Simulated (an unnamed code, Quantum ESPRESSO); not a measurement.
# Ti2CS2 MXene, 1 layer: capacitance across a vacuum gap, part 3 of 6

How does the Fermi level of Ti2CS2 MXene, 1 layer move as charge is added against a counter-electrode?

Quantum ESPRESSO 7.5; plane-wave DFT, PBEsol, GBRV ultrasoft pseudopotentials; geometry by the unnamed code with PAW datasets.

So far. Step 3 (SCF with pw.x: charge -0.025 e): Inside the slab this potential holds the local part of the pseudopotentials, which can be repulsive at the nuclei; only its value in the vacuum has a meaning of its own. Step 3 (SCF with pw.x: charge -0.025 e): Gauss's law asks for a slope of 180.95 q/A = -0.511 eV/Å in the gap; the run gives -0.510.

### Step 4. Self-consistent run: charge -0.0125 e

The charge is stepped; where the run before has converged, its density is the start.

The input, q1.in:

```
&control
  prefix = 'q1'
  outdir = './out'
  pseudo_dir = './pseudo'
  calculation = 'scf'
  tprnfor = .true.
/
&system
  ibrav = 0
  nat = 5
  ntyp = 3
  ecutwfc = 40
  ecutrho = 200
  occupations = 'smearing'
  smearing = 'fd'
  degauss = 0.004
  assume_isolated = 'esm'
  esm_bc = 'bc3'
  tot_charge = -0.0125
/
&electrons
  conv_thr = 1e-08
  mixing_beta = 0.4
  electron_maxstep = 120
  mixing_mode = 'local-TF'
  startingpot = 'file'
/
ATOMIC_SPECIES
  S   32.0600  s_pbesol_v1.4.uspp.F.UPF
  Ti  47.8670  ti_pbesol_v1.4.uspp.F.UPF
  C   12.0110  c_pbesol_v1.2.uspp.F.UPF
CELL_PARAMETERS angstrom
  3.19745650607631 0.00000000000000 0.00000000000000
  -1.59872825303815 2.76907856175791 0.00000000000000
  0.00000000000000 0.00000000000000 21.90849201660000
ATOMIC_POSITIONS crystal
  S   0.333333333333 0.666666666667 -0.080271726951
  Ti  0.666666666667 0.333333333333 -0.009853191024
  C   -0.000000000000 -0.000000000000 0.045644373018
  Ti  0.333333333333 0.666666666667 0.101141967583
  S   0.666666666667 0.333333333333 0.171560529416
K_POINTS automatic
  24 24 1 0 0 0
```

Started as:

```
$ cp -r out/q0.save out/q1.save
$ OMP_NUM_THREADS=1 mpirun -n 4 pw.x -nk 4 -in q1.in > q1.out
```

The log of the run:

```text
[banner, memory and clock lines left out]
Program PWSCF v.7.5 starts
[...]
Message from routine setup:
[...]
number of electrons       =        40.01
     number of Kohn-Sham states=           24
     kinetic-energy cutoff     =      40.0000  Ry
     charge density cutoff     =     200.0000  Ry
[...]
number of k points=    61  Fermi-Dirac smearing, width (Ry)=  0.0040
[...]
Dense  grid:    62569 G-vectors     FFT dimensions: (  27,  27, 192)
[...]
The initial density is read from file :
[...]
negative rho (up, down):  5.645E-03 0.000E+00
     Starting wfcs are   32 randomized atomic wfcs
[...]
negative rho (up, down):  5.438E-03 0.000E+00
[...]
estimated scf accuracy    <       0.07236683 Ry
[...]
negative rho (up, down):  5.191E-03 0.000E+00
[...]
estimated scf accuracy    <       0.03900123 Ry
[...]
negative rho (up, down):  5.129E-03 0.000E+00
[...]
estimated scf accuracy    <       0.00160956 Ry
[...]
negative rho (up, down):  5.096E-03 0.000E+00
[...]
estimated scf accuracy    <       0.00633113 Ry
[...]
negative rho (up, down):  5.043E-03 0.000E+00
[...]
estimated scf accuracy    <       0.00229735 Ry
[...]
negative rho (up, down):  5.034E-03 0.000E+00
[...]
estimated scf accuracy    <       0.00320529 Ry
[...]
negative rho (up, down):  4.988E-03 0.000E+00
[...]
estimated scf accuracy    <       0.00249322 Ry
[...]
negative rho (up, down):  4.961E-03 0.000E+00
[...]
estimated scf accuracy    <       0.00099516 Ry
[...]
negative rho (up, down):  4.973E-03 0.000E+00
[...]
estimated scf accuracy    <       0.00080880 Ry
[...]
negative rho (up, down):  5.104E-03 0.000E+00
[...]
estimated scf accuracy    <       0.00067914 Ry
[...]
negative rho (up, down):  5.165E-03 0.000E+00
[...]
estimated scf accuracy    <       0.00068714 Ry
[...]
negative rho (up, down):  5.177E-03 0.000E+00
[...]
estimated scf accuracy    <       0.00012076 Ry
[...]
negative rho (up, down):  5.200E-03 0.000E+00
[...]
estimated scf accuracy    <       0.00010730 Ry
[...]
negative rho (up, down):  5.167E-03 0.000E+00
[...]
estimated scf accuracy    <       0.00044076 Ry
[...]
negative rho (up, down):  5.343E-03 0.000E+00
[...]
estimated scf accuracy    <       0.00027823 Ry
[...]
negative rho (up, down):  5.383E-03 0.000E+00
[...]
estimated scf accuracy    <       0.00031334 Ry
[...]
negative rho (up, down):  5.411E-03 0.000E+00
[...]
estimated scf accuracy    <       0.00016116 Ry
[...]
negative rho (up, down):  5.388E-03 0.000E+00
[...]
estimated scf accuracy    <       0.00003308 Ry
[...]
negative rho (up, down):  5.384E-03 0.000E+00
[...]
estimated scf accuracy    <       0.00001072 Ry
[...]
negative rho (up, down):  5.384E-03 0.000E+00
[...]
estimated scf accuracy    <       0.00001672 Ry
[...]
negative rho (up, down):  5.566E-03 0.000E+00
[...]
estimated scf accuracy    <       0.00000975 Ry
[...]
negative rho (up, down):  5.484E-03 0.000E+00
[...]
estimated scf accuracy    <       0.00064088 Ry
[...]
negative rho (up, down):  5.480E-03 0.000E+00
[...]
estimated scf accuracy    <       0.00005916 Ry
[...]
negative rho (up, down):  5.491E-03 0.000E+00
[...]
estimated scf accuracy    <       0.00005764 Ry
[...]
negative rho (up, down):  5.497E-03 0.000E+00
[...]
estimated scf accuracy    <       0.00004222 Ry
[...]
negative rho (up, down):  5.482E-03 0.000E+00
[...]
estimated scf accuracy    <       0.00003700 Ry
[...]
negative rho (up, down):  5.460E-03 0.000E+00
[...]
estimated scf accuracy    <       0.00005653 Ry
[...]
negative rho (up, down):  5.503E-03 0.000E+00
[...]
estimated scf accuracy    <       0.00000378 Ry
[...]
negative rho (up, down):  5.508E-03 0.000E+00
[...]
estimated scf accuracy    <       0.00000340 Ry
[...]
negative rho (up, down):  5.520E-03 0.000E+00
[...]
estimated scf accuracy    <       0.00000077 Ry
[...]
negative rho (up, down):  5.504E-03 0.000E+00
[...]
estimated scf accuracy    <       0.00000261 Ry
[...]
negative rho (up, down):  5.494E-03 0.000E+00
[...]
estimated scf accuracy    <       0.00000244 Ry
[...]
negative rho (up, down):  5.498E-03 0.000E+00
[...]
estimated scf accuracy    <       0.00000443 Ry
[...]
negative rho (up, down):  5.594E-03 0.000E+00
[...]
estimated scf accuracy    <       0.00000182 Ry
[...]
negative rho (up, down):  5.632E-03 0.000E+00
[...]
estimated scf accuracy    <       0.00000379 Ry
[...]
negative rho (up, down):  5.656E-03 0.000E+00
[...]
estimated scf accuracy    <       0.00000384 Ry
[...]
negative rho (up, down):  5.665E-03 0.000E+00
[...]
estimated scf accuracy    <       0.00000195 Ry
[...]
negative rho (up, down):  5.663E-03 0.000E+00
[...]
estimated scf accuracy    <       0.00000004 Ry
[...]
negative rho (up, down):  5.665E-03 0.000E+00
[...]
estimated scf accuracy    <       0.00000026 Ry
[...]
negative rho (up, down):  5.665E-03 0.000E+00
[...]
estimated scf accuracy    <       0.00000006 Ry
[...]
negative rho (up, down):  5.677E-03 0.000E+00
[...]
estimated scf accuracy    <       0.00000007 Ry
[...]
negative rho (up, down):  5.678E-03 0.000E+00
[...]
estimated scf accuracy    <       0.00000008 Ry
[...]
negative rho (up, down):  5.677E-03 0.000E+00
[...]
estimated scf accuracy    <       0.00000008 Ry
[...]
negative rho (up, down):  5.678E-03 0.000E+00
[...]
estimated scf accuracy    <       0.00000002 Ry
[...]
negative rho (up, down):  5.682E-03 0.000E+00
[...]
the Fermi energy is    -4.6219 ev
!    total energy              =    -298.20110151 Ry
     estimated scf accuracy    <          1.8E-09 Ry
     smearing contrib. (-TS)   =      -0.00087481 Ry
     internal energy E=F+TS    =    -298.20022670 Ry
[...]
one-electron contribution =  -21460.16991589 Ry
     hartree contribution      =   10724.27136285 Ry
     xc contribution           =     -56.03919875 Ry
     ewald contribution        =   10493.73752510 Ry
     convergence has been achieved in  45 iterations
     negative rho (up, down):  5.682E-03 0.000E+00
[...]
Total force =     0.016196     Total SCF correction =     0.000139
[...]
```

Numbers from this step:

* Fermi energy: -4.622 eV
* vacuum line at the lower end of the cell, over the Fermi level: 6.202 eV
* slope of the potential above: -0.2552 eV/Å
* vacuum line at the upper end of the cell, over the Fermi level: 4.622 eV

The electrode's potential over the Fermi level goes from 3.045 to 4.622 eV, the far face's from 6.200 to 6.202 eV.

### Step 5. Self-consistent run

q2.in is the input of step 4 with these lines changed:

```diff
@@ -1,3 +1,3 @@
 &control
-  prefix = 'q1'
+  prefix = 'q2'
   outdir = './out'
@@ -18,3 +18,3 @@
   esm_bc = 'bc3'
-  tot_charge = -0.0125
+  tot_charge = 0.0
 /
```

Started as:

```
$ cp -r out/q1.save out/q2.save
$ OMP_NUM_THREADS=1 mpirun -n 4 pw.x -nk 4 -in q2.in > q2.out
```

The log of the run:

```text
[banner, memory and clock lines left out]
Program PWSCF v.7.5 starts
[...]
Message from routine setup:
[...]
number of electrons       =        40.00
     number of Kohn-Sham states=           24
     kinetic-energy cutoff     =      40.0000  Ry
     charge density cutoff     =     200.0000  Ry
[...]
number of k points=    61  Fermi-Dirac smearing, width (Ry)=  0.0040
[...]
Dense  grid:    62569 G-vectors     FFT dimensions: (  27,  27, 192)
[...]
The initial density is read from file :
[...]
negative rho (up, down):  5.680E-03 0.000E+00
     Starting wfcs are   32 randomized atomic wfcs
[...]
negative rho (up, down):  5.456E-03 0.000E+00
[...]
estimated scf accuracy    <       0.07433651 Ry
[...]
negative rho (up, down):  5.193E-03 0.000E+00
[...]
estimated scf accuracy    <       0.03932333 Ry
[...]
negative rho (up, down):  5.130E-03 0.000E+00
[...]
estimated scf accuracy    <       0.00155145 Ry
[...]
negative rho (up, down):  5.101E-03 0.000E+00
[...]
estimated scf accuracy    <       0.00638691 Ry
[...]
negative rho (up, down):  5.048E-03 0.000E+00
[...]
estimated scf accuracy    <       0.00224611 Ry
[...]
negative rho (up, down):  5.046E-03 0.000E+00
[...]
estimated scf accuracy    <       0.00289923 Ry
[...]
negative rho (up, down):  5.015E-03 0.000E+00
[...]
estimated scf accuracy    <       0.00229543 Ry
[...]
negative rho (up, down):  4.980E-03 0.000E+00
[...]
estimated scf accuracy    <       0.00099656 Ry
[...]
negative rho (up, down):  4.992E-03 0.000E+00
[...]
estimated scf accuracy    <       0.00069026 Ry
[...]
negative rho (up, down):  5.145E-03 0.000E+00
[...]
estimated scf accuracy    <       0.00057333 Ry
[...]
negative rho (up, down):  5.228E-03 0.000E+00
[...]
estimated scf accuracy    <       0.00060695 Ry
[...]
negative rho (up, down):  5.225E-03 0.000E+00
[...]
estimated scf accuracy    <       0.00001857 Ry
[...]
negative rho (up, down):  5.285E-03 0.000E+00
[...]
estimated scf accuracy    <       0.00006653 Ry
[...]
negative rho (up, down):  5.310E-03 0.000E+00
[...]
estimated scf accuracy    <       0.00008905 Ry
[...]
negative rho (up, down):  5.379E-03 0.000E+00
[...]
estimated scf accuracy    <       0.00044433 Ry
[...]
negative rho (up, down):  5.490E-03 0.000E+00
[...]
estimated scf accuracy    <       0.00038429 Ry
[...]
negative rho (up, down):  5.390E-03 0.000E+00
[...]
estimated scf accuracy    <       0.00000895 Ry
[...]
negative rho (up, down):  5.475E-03 0.000E+00
[...]
estimated scf accuracy    <       0.00002524 Ry
[...]
negative rho (up, down):  5.519E-03 0.000E+00
[...]
estimated scf accuracy    <       0.00001738 Ry
[...]
negative rho (up, down):  5.610E-03 0.000E+00
[...]
estimated scf accuracy    <       0.00010143 Ry
[...]
negative rho (up, down):  5.627E-03 0.000E+00
[...]
estimated scf accuracy    <       0.00001060 Ry
[...]
negative rho (up, down):  5.633E-03 0.000E+00
[...]
estimated scf accuracy    <       0.00000940 Ry
[...]
negative rho (up, down):  5.660E-03 0.000E+00
[...]
estimated scf accuracy    <       0.00000138 Ry
[...]
negative rho (up, down):  5.692E-03 0.000E+00
[...]
estimated scf accuracy    <       0.00000288 Ry
[...]
negative rho (up, down):  5.691E-03 0.000E+00
[...]
estimated scf accuracy    <       0.00000224 Ry
[...]
negative rho (up, down):  5.692E-03 0.000E+00
[...]
estimated scf accuracy    <       0.00000100 Ry
[...]
negative rho (up, down):  5.695E-03 0.000E+00
[...]
estimated scf accuracy    <       0.00000379 Ry
[...]
negative rho (up, down):  5.690E-03 0.000E+00
[...]
estimated scf accuracy    <       0.00000169 Ry
[...]
negative rho (up, down):  5.689E-03 0.000E+00
[...]
estimated scf accuracy    <       0.00003826 Ry
[...]
negative rho (up, down):  5.701E-03 0.000E+00
[...]
estimated scf accuracy    <       0.00002651 Ry
[...]
negative rho (up, down):  5.695E-03 0.000E+00
[...]
estimated scf accuracy    <       0.00003509 Ry
[...]
negative rho (up, down):  5.689E-03 0.000E+00
[...]
estimated scf accuracy    <       0.00001542 Ry
[...]
negative rho (up, down):  5.682E-03 0.000E+00
[...]
estimated scf accuracy    <       0.00001202 Ry
[...]
negative rho (up, down):  5.682E-03 0.000E+00
[...]
estimated scf accuracy    <       0.00001201 Ry
[...]
negative rho (up, down):  5.677E-03 0.000E+00
[...]
estimated scf accuracy    <       0.00000953 Ry
[...]
negative rho (up, down):  5.684E-03 0.000E+00
[...]
estimated scf accuracy    <       0.00000179 Ry
[...]
negative rho (up, down):  5.687E-03 0.000E+00
[...]
estimated scf accuracy    <       0.00000151 Ry
[...]
negative rho (up, down):  5.698E-03 0.000E+00
[...]
estimated scf accuracy    <       0.00000108 Ry
[...]
negative rho (up, down):  5.700E-03 0.000E+00
[...]
estimated scf accuracy    <       0.00000010 Ry
[...]
negative rho (up, down):  5.699E-03 0.000E+00
[...]
estimated scf accuracy    <       0.00000025 Ry
[...]
negative rho (up, down):  5.696E-03 0.000E+00
[...]
estimated scf accuracy    <       0.00000018 Ry
[...]
negative rho (up, down):  5.711E-03 0.000E+00
[...]
the Fermi energy is    -6.2086 ev
!    total energy              =    -298.19612725 Ry
     estimated scf accuracy    <          9.5E-09 Ry
     smearing contrib. (-TS)   =      -0.00088714 Ry
     internal energy E=F+TS    =    -298.19524010 Ry
[...]
one-electron contribution =  -21455.54442793 Ry
     hartree contribution      =   10719.64324081 Ry
     xc contribution           =     -56.03157808 Ry
     ewald contribution        =   10493.73752510 Ry
     convergence has been achieved in  42 iterations
     negative rho (up, down):  5.711E-03 0.000E+00
[...]
Total force =     0.016258     Total SCF correction =     0.000223
[...]
```

Read from the output:

```
Fermi energy                                                   : -6.209 eV
vacuum line at the lower end of the cell, over the Fermi level : 6.211 eV
slope of the potential above                                   : -1.57e-5 eV/Å
vacuum line at the upper end of the cell, over the Fermi level : 6.209 eV
```

The run needed 42 iterations to bring the estimated error under 1e-08 Ry.

The electrode's potential over the Fermi level goes from 4.622 to 6.209 eV, the far face's from 6.202 to 6.211 eV.

### Step 6. Ground state: charge 0.0125 e

q3.in is the input of step 5 with these lines changed:

```diff
@@ -1,3 +1,3 @@
 &control
-  prefix = 'q2'
+  prefix = 'q3'
   outdir = './out'
@@ -18,3 +18,3 @@
   esm_bc = 'bc3'
-  tot_charge = 0.0
+  tot_charge = 0.0125
 /
```

Started as:

```
$ cp -r out/q2.save out/q3.save
$ OMP_NUM_THREADS=1 mpirun -n 4 pw.x -nk 4 -in q3.in > q3.out
```

The log of the run:

```text
[banner, memory and clock lines left out]
Program PWSCF v.7.5 starts
[...]
Message from routine setup:
[...]
number of electrons       =        39.99
     number of Kohn-Sham states=           24
     kinetic-energy cutoff     =      40.0000  Ry
     charge density cutoff     =     200.0000  Ry
[...]
number of k points=    61  Fermi-Dirac smearing, width (Ry)=  0.0040
[...]
Dense  grid:    62569 G-vectors     FFT dimensions: (  27,  27, 192)
[...]
The initial density is read from file :
[...]
negative rho (up, down):  5.709E-03 0.000E+00
     Starting wfcs are   32 randomized atomic wfcs
[...]
negative rho (up, down):  5.483E-03 0.000E+00
[...]
estimated scf accuracy    <       0.07595288 Ry
[...]
negative rho (up, down):  5.204E-03 0.000E+00
[...]
estimated scf accuracy    <       0.03997531 Ry
[...]
negative rho (up, down):  5.145E-03 0.000E+00
[...]
estimated scf accuracy    <       0.00153918 Ry
[...]
negative rho (up, down):  5.115E-03 0.000E+00
[...]
estimated scf accuracy    <       0.00620809 Ry
[...]
negative rho (up, down):  5.067E-03 0.000E+00
[...]
estimated scf accuracy    <       0.00253954 Ry
[...]
negative rho (up, down):  5.061E-03 0.000E+00
[...]
estimated scf accuracy    <       0.00321540 Ry
[...]
negative rho (up, down):  5.044E-03 0.000E+00
[...]
estimated scf accuracy    <       0.00261364 Ry
[...]
negative rho (up, down):  5.031E-03 0.000E+00
[...]
estimated scf accuracy    <       0.00117322 Ry
[...]
negative rho (up, down):  5.052E-03 0.000E+00
[...]
estimated scf accuracy    <       0.00071756 Ry
[...]
negative rho (up, down):  5.184E-03 0.000E+00
[...]
estimated scf accuracy    <       0.00066922 Ry
[...]
negative rho (up, down):  5.268E-03 0.000E+00
[...]
estimated scf accuracy    <       0.00065443 Ry
[...]
negative rho (up, down):  5.244E-03 0.000E+00
[...]
estimated scf accuracy    <       0.00004201 Ry
[...]
negative rho (up, down):  5.674E-03 0.000E+00
[...]
estimated scf accuracy    <       0.00001599 Ry
[...]
negative rho (up, down):  5.697E-03 0.000E+00
[...]
estimated scf accuracy    <       0.00000072 Ry
[...]
negative rho (up, down):  5.702E-03 0.000E+00
[...]
estimated scf accuracy    <       0.00000056 Ry
[...]
negative rho (up, down):  5.702E-03 0.000E+00
[...]
estimated scf accuracy    <       0.00000013 Ry
[...]
negative rho (up, down):  5.725E-03 0.000E+00
[...]
estimated scf accuracy    <       0.00000008 Ry
[...]
negative rho (up, down):  5.730E-03 0.000E+00
[...]
estimated scf accuracy    <       0.00000036 Ry
[...]
negative rho (up, down):  5.735E-03 0.000E+00
[...]
estimated scf accuracy    <       0.00000009 Ry
[...]
negative rho (up, down):  5.735E-03 0.000E+00
[...]
estimated scf accuracy    <       0.00000006 Ry
[...]
negative rho (up, down):  5.735E-03 0.000E+00
[...]
estimated scf accuracy    <       0.00000003 Ry
[...]
negative rho (up, down):  5.737E-03 0.000E+00
[...]
the Fermi energy is    -7.7963 ev
!    total energy              =    -298.18969500 Ry
     estimated scf accuracy    <          7.7E-09 Ry
     smearing contrib. (-TS)   =      -0.00089846 Ry
     internal energy E=F+TS    =    -298.18879654 Ry
[...]
one-electron contribution =  -21450.88543638 Ry
     hartree contribution      =   10714.98290880 Ry
     xc contribution           =     -56.02379406 Ry
     ewald contribution        =   10493.73752510 Ry
     convergence has been achieved in  49 iterations
     negative rho (up, down):  5.737E-03 0.000E+00
[...]
Total force =     0.016253     Total SCF correction =     0.000308
[...]
```

Read from the output:

- Fermi energy: -7.796 eV
- vacuum line at the lower end of the cell, over the Fermi level: 6.207 eV
- slope of the potential above: 0.2551 eV/Å
- vacuum line at the upper end of the cell, over the Fermi level: 7.796 eV

The electrode's potential over the Fermi level goes from 6.209 to 7.796 eV, the far face's from 6.211 to 6.207 eV.

(Continued in part 4 of 6.)

[Logs are printed without paths, hosts, clocks, repeated set-up lines and the standing remarks that a program may print on its own settings, such as how far it seeks lower states.]

[Hosts, paths, dates, database ids (printed as entryN), source tags and the programs' standing remarks are cut or masked in the printed files.]

[Maps of the electrostatic potential energy from the unnamed code leave out the sawtooth potential of an applied field or a dipole correction, so their vacuum need not be flat; planar profiles and work functions include it.]
